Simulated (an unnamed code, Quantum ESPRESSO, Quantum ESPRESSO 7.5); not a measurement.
# Complex bands of SrZrO3, cubic perovskite type, lattice constant set to 4.096 Å

Wanted: the complex band structure of SrZrO3, cubic perovskite type, lattice constant set to 4.096 Å, as for a tunnel barrier.

Method: plane-wave DFT, LDA, GBRV ultrasoft pseudopotentials (cross-check by the unnamed code with PAW datasets), in Quantum ESPRESSO 7.5.

The structure was built from a prototype and need not be the compound's stable phase.

## (1) The structure

The structure is cubic, space group Pm-3m (No. 221). Conventional cell: a = 4.096 Å, b = 4.096 Å, c = 4.096 Å, α = 90.00°, β = 90.00°, γ = 90.00°. Sr has 12 O at 2.90 Å nearest. O has 2 Zr at 2.05 Å and 4 Sr at 2.90 Å nearest. Zr has 6 O at 2.05 Å nearest. Farther neighbours and most contacts between anions are not listed.

## (2) Ground state

pwcond needs a cell whose third axis lies along the current and stands perpendicular to the other two.

scf.in

```
&control
  prefix = 'scf'
  outdir = './out'
  pseudo_dir = './pseudo'
  calculation = 'scf'
  tprnfor = .true.
/
&system
  ibrav = 0
  nat = 5
  ntyp = 3
  ecutwfc = 40
  ecutrho = 200
  occupations = 'fixed'
  nbnd = 24
/
&electrons
  conv_thr = 1e-09
  mixing_beta = 0.6
  electron_maxstep = 120
/
ATOMIC_SPECIES
  Sr  87.6200  sr_lda_v1.uspp.F.UPF
  O   15.9990  o_lda_v1.2.uspp.F.UPF
  Zr  91.2240  zr_lda_v1.uspp.F.UPF
CELL_PARAMETERS angstrom
  4.09600000000000 0.00000000000000 0.00000000000000
  0.00000000000000 4.09600000000000 0.00000000000000
  0.00000000000000 0.00000000000000 4.09600000000000
ATOMIC_POSITIONS crystal
  Sr  0.000000000000 0.000000000000 0.000000000000
  O   0.500000000000 0.500000000000 0.000000000000
  Zr  0.500000000000 0.500000000000 0.500000000000
  O   0.500000000000 0.000000000000 0.500000000000
  O   0.000000000000 0.500000000000 0.500000000000
K_POINTS automatic
  6 6 6 0 0 0
```

Run with:

```console
OMP_NUM_THREADS=1 mpirun -n 2 pw.x -nk 2 -in scf.in > scf.out
```

What it wrote:

```text
Program PWSCF v.7.5 starts
[citation notice left out]

     Parallel version (MPI & OpenMP), running on       2 processor cores
     Number of MPI processes:                 2
     Threads/MPI process:                     1

     MPI processes distributed on     1 nodes
[...]
Current dimensions of program PWSCF are:
     Max number of different atomic species (ntypx) = 10
     Max number of k-points (npk) =  40000
     Max angular momentum in pseudopotentials (lmaxx) =  4
     Message from routine setup:
     using ibrav=0 with symmetry is DISCOURAGED, use correct ibrav instead

     K-points division:     npool     =       2
     Subspace diagonalization in iterative solution of the eigenvalue problem:
     a serial algorithm will be used

     G-vector sticks info
     --------------------
     sticks:   dense  smooth     PW     G-vecs:    dense   smooth      PW
     Sum         949     761    241                22119    15791    2721

     Using Slab Decomposition

     bravais-lattice index     =            0
     lattice parameter (alat)  =       7.7403  a.u.
     unit-cell volume          =     463.7420 (a.u.)^3
     number of atoms/cell      =            5
     number of atomic types    =            3
     number of electrons       =        40.00
     number of Kohn-Sham states=           24
     kinetic-energy cutoff     =      40.0000  Ry
     charge density cutoff     =     200.0000  Ry
     scf convergence threshold =      1.0E-09
     mixing beta               =       0.6000
     number of iterations used =            8  plain     mixing
     Exchange-correlation= SLA  PZ   NOGX NOGC
                           (   1   1   0   0   0   0   0)

     celldm(1)=   7.740318  celldm(2)=   0.000000  celldm(3)=   0.000000
     celldm(4)=   0.000000  celldm(5)=   0.000000  celldm(6)=   0.000000

     crystal axes: (cart. coord. in units of alat)
               a(1) = (   1.000000   0.000000   0.000000 )
               a(2) = (   0.000000   1.000000   0.000000 )
               a(3) = (   0.000000   0.000000   1.000000 )

     reciprocal axes: (cart. coord. in units 2 pi/alat)
               b(1) = (  1.000000  0.000000  0.000000 )
               b(2) = (  0.000000  1.000000  0.000000 )
               b(3) = (  0.000000  0.000000  1.000000 )

     PseudoPot. # 1 for Sr read from file:
     ./pseudo/sr_lda_v1.uspp.F.UPF
     Pseudo is Ultrasoft + core correction, Zval = 10.0
     Generated by new atomic code, or converted to UPF format
     Using radial grid of  883 points,  6 beta functions with:
                l(1) =   0
                l(2) =   0
                l(3) =   1
                l(4) =   1
                l(5) =   2
                l(6) =   2
     Q(r) pseudized with  6 coefficients,  rinner =    1.400   1.400   1.400
                                                       1.400   1.400

     PseudoPot. # 2 for O  read from file:
     ./pseudo/o_lda_v1.2.uspp.F.UPF
     Pseudo is Ultrasoft + core correction, Zval =  6.0
     Generated by new atomic code, or converted to UPF format
     Using radial grid of  737 points,  5 beta functions with:
                l(1) =   0
                l(2) =   0
                l(3) =   1
                l(4) =   1
                l(5) =   2
     Q(r) pseudized with  8 coefficients,  rinner =    0.900   0.900   0.900
                                                       0.900   0.900

     PseudoPot. # 3 for Zr read from file:
     ./pseudo/zr_lda_v1.uspp.F.UPF
     Pseudo is Ultrasoft + core correction, Zval = 12.0
     Generated by new atomic code, or converted to UPF format
     Using radial grid of  887 points,  6 beta functions with:
                l(1) =   0
                l(2) =   0
                l(3) =   1
                l(4) =   1
                l(5) =   2
                l(6) =   2
     Q(r) pseudized with  6 coefficients,  rinner =    1.200   1.200   1.200
                                                       1.200   1.200

     atomic species   valence    mass     pseudopotential
     Sr               10.00    87.62000     Sr( 1.00)
     O                 6.00    15.99900     O ( 1.00)
     Zr               12.00    91.22400     Zr( 1.00)

     48 Sym. Ops., with inversion, found

   Cartesian axes

     site n.     atom                  positions (alat units)
         1        Sr     tau(   1) = (   0.0000000   0.0000000   0.0000000  )
         2        O      tau(   2) = (   0.5000000   0.5000000   0.0000000  )
         3        Zr     tau(   3) = (   0.5000000   0.5000000   0.5000000  )
         4        O      tau(   4) = (   0.5000000   0.0000000   0.5000000  )
         5        O      tau(   5) = (   0.0000000   0.5000000   0.5000000  )

     number of k points=    20
                       cart. coord. in units 2pi/alat
        k(    1) = (   0.0000000   0.0000000   0.0000000), wk =   0.0092593
        k(    2) = (   0.0000000   0.0000000   0.1666667), wk =   0.0555556
        k(    3) = (   0.0000000   0.0000000   0.3333333), wk =   0.0555556
        k(    4) = (   0.0000000   0.0000000  -0.5000000), wk =   0.0277778
        k(    5) = (   0.0000000   0.1666667   0.1666667), wk =   0.1111111
        k(    6) = (   0.0000000   0.1666667   0.3333333), wk =   0.2222222
        k(    7) = (   0.0000000   0.1666667  -0.5000000), wk =   0.1111111
        k(    8) = (   0.0000000   0.3333333   0.3333333), wk =   0.1111111
        k(    9) = (   0.0000000   0.3333333  -0.5000000), wk =   0.1111111
        k(   10) = (   0.0000000  -0.5000000  -0.5000000), wk =   0.0277778
[...]
k(   20) = (  -0.5000000  -0.5000000  -0.5000000), wk =   0.0092593

     Dense  grid:    22119 G-vectors     FFT dimensions: (  36,  36,  36)

     Smooth grid:    15791 G-vectors     FFT dimensions: (  32,  32,  32)

     Estimated max dynamical RAM per process >      60.11 MB

     Estimated total dynamical RAM >     114.81 MB

     Check: negative core charge=   -0.000003

     Initial potential from superposition of free atoms

     starting charge      39.9712, renormalised to      40.0000

     negative rho (up, down):  1.247E-01 0.000E+00
     Starting wfcs are   38 randomized atomic wfcs

     total cpu time spent up to now is        1.0 secs

     per-process dynamical memory:    52.0 Mb

     Self-consistent Calculation

     iteration #  1     ecut=    40.00 Ry     beta= 0.60
     Davidson diagonalization with overlap
     ethr =  1.00E-02,  avg # of iterations =  2.0

     negative rho (up, down):  1.274E-01 0.000E+00

     total cpu time spent up to now is        1.6 secs

     total energy              =    -266.42475526 Ry
     estimated scf accuracy    <       1.67381463 Ry

     iteration #  2     ecut=    40.00 Ry     beta= 0.60
[...]
negative rho (up, down):  1.289E-01 0.000E+00

[...]
total energy              =    -266.78463200 Ry
     estimated scf accuracy    <       1.95182325 Ry

     iteration #  3     ecut=    40.00 Ry     beta= 0.60
[...]
negative rho (up, down):  1.303E-01 0.000E+00

[...]
total energy              =    -267.15786476 Ry
     estimated scf accuracy    <       0.01446220 Ry

     iteration #  4     ecut=    40.00 Ry     beta= 0.60
[...]
negative rho (up, down):  1.317E-01 0.000E+00

[...]
total energy              =    -267.16297217 Ry
     estimated scf accuracy    <       0.00993060 Ry

     iteration #  5     ecut=    40.00 Ry     beta= 0.60
[...]
negative rho (up, down):  1.318E-01 0.000E+00

[...]
total energy              =    -267.16526171 Ry
     estimated scf accuracy    <       0.00046184 Ry

     iteration #  6     ecut=    40.00 Ry     beta= 0.60
[...]
negative rho (up, down):  1.319E-01 0.000E+00

[...]
total energy              =    -267.16537689 Ry
     estimated scf accuracy    <       0.00001084 Ry

     iteration #  7     ecut=    40.00 Ry     beta= 0.60
[...]
negative rho (up, down):  1.319E-01 0.000E+00

[...]
total energy              =    -267.16537969 Ry
     estimated scf accuracy    <       0.00000026 Ry

     iteration #  8     ecut=    40.00 Ry     beta= 0.60
[...]
negative rho (up, down):  1.318E-01 0.000E+00

[...]
total energy              =    -267.16537976 Ry
     estimated scf accuracy    <       0.00000006 Ry

     iteration #  9     ecut=    40.00 Ry     beta= 0.60
[...]
negative rho (up, down):  1.318E-01 0.000E+00

[...]
total energy              =    -267.16537978 Ry
     estimated scf accuracy    <          5.3E-09 Ry

     iteration # 10     ecut=    40.00 Ry     beta= 0.60
[...]
negative rho (up, down):  1.318E-01 0.000E+00

[...]
End of self-consistent calculation

          k = 0.0000 0.0000 0.0000 (  1935 PWs)   bands (ev):

   -37.1950 -23.8323 -15.5336 -15.5336 -15.5336  -7.1218  -6.6977  -6.6977
    -5.8255  -5.8255  -5.8255   7.4325   7.4325   7.4325   8.1599   8.1599
     8.1599   9.0001   9.0001   9.0001  12.5571  12.5571  12.5571  13.8699

          k = 0.0000 0.0000 0.1667 (  1983 PWs)   bands (ev):

   -37.1939 -23.8300 -15.6195 -15.5310 -15.5310  -7.2006  -6.6906  -6.4800
    -5.8212  -5.8212  -5.6432   7.0885   7.3525   7.3525   7.8925   7.8925
     7.9627   8.1521   8.9413   8.9413  12.6597  13.2104  13.2104  14.4059

          k = 0.0000 0.0000 0.3333 (  1972 PWs)   bands (ev):

   -37.1918 -23.8252 -15.7816 -15.5256 -15.5256  -7.4255  -6.6762  -5.8411
    -5.8124  -5.8124  -5.3687   6.0113   7.1757   7.1757   7.2067   7.4701
     7.4701   7.6170   8.8833   8.8833  12.8959  14.5313  14.5313  15.2210

          k = 0.0000 0.0000-0.5000 (  1984 PWs)   bands (ev):

   -37.1907 -23.8229 -15.8584 -15.5229 -15.5229  -7.5268  -6.6690  -5.8080
    -5.8080  -5.4770  -5.2555   5.3393   6.9544   7.0696   7.0696   7.3127
     7.3127   7.4625   8.8654   8.8654  13.0357  15.3179  15.3179  15.6703

          k = 0.0000 0.1667 0.1667 (  1977 PWs)   bands (ev):

   -37.1929 -23.8275 -15.6187 -15.6163 -15.5284  -7.1592  -6.5508  -6.5305
    -5.8158  -5.6997  -5.5750   6.7132   7.2193   7.2657   7.4087   7.6675
     8.1040   8.1286   8.3948   8.8579  13.2523  13.3430  13.5615  14.8943

          k = 0.0000 0.1667 0.3333 (  1969 PWs)   bands (ev):

   -37.1907 -23.8225 -15.7809 -15.6135 -15.5231  -7.2738  -6.5468  -6.1397
    -5.8050  -5.5017  -5.3672   5.9674   6.2726   7.0769   7.1806   7.2886
     7.5287   8.1322   8.3430   8.7772  13.5007  14.5483  14.5821  15.6384

[...]
highest occupied, lowest unoccupied level (ev):     9.2336   12.5571

!    total energy              =    -267.16537978 Ry
     estimated scf accuracy    <          2.3E-10 Ry

     The total energy is the sum of the following terms:
     one-electron contribution =     -58.10882608 Ry
     hartree contribution      =      51.37249036 Ry
     xc contribution           =     -57.83162342 Ry
     ewald contribution        =    -202.59742064 Ry

     convergence has been achieved in  10 iterations

     negative rho (up, down):  1.318E-01 0.000E+00

     Forces acting on atoms (cartesian axes, Ry/au):

     atom    1 type  1   force =     0.00000000    0.00000000    0.00000000
     atom    2 type  2   force =     0.00000000    0.00000000    0.00000000
     atom    3 type  3   force =     0.00000000    0.00000000    0.00000000
     atom    4 type  2   force =     0.00000000    0.00000000    0.00000000
     atom    5 type  2   force =     0.00000000    0.00000000    0.00000000

     Total force =     0.000000     Total SCF correction =     0.000000

[...]
=------------------------------------------------------------------------------=
   JOB DONE.
=------------------------------------------------------------------------------=
```

The job ended after 8.6 s (2 MPI ranks of Arm Neoverse V1, shared host; peak memory 0.2 GiB; 17 s of CPU time).

This step gave:

- free energy: -3634.9702 eV
- valence top, on the run's zero: 9.234 eV
- conduction bottom, on the run's zero: 12.56 eV
- gap by band count: 3.324 eV

The run needed 10 iterations to bring the estimated error under 1e-09 Ry.

(Continued in part 2 of 4.)

[Logs are printed without paths, hosts, clocks, repeated set-up lines and the standing remarks that a program may print on its own settings, such as how far it seeks lower states.]

[Hosts, paths, dates, database ids (printed as entryN), source tags and the programs' standing remarks are cut or masked in the printed files.]

[Maps of the electrostatic potential energy from the unnamed code leave out the sawtooth potential of an applied field or a dipole correction, so their vacuum need not be flat; planar profiles and work functions include it.]
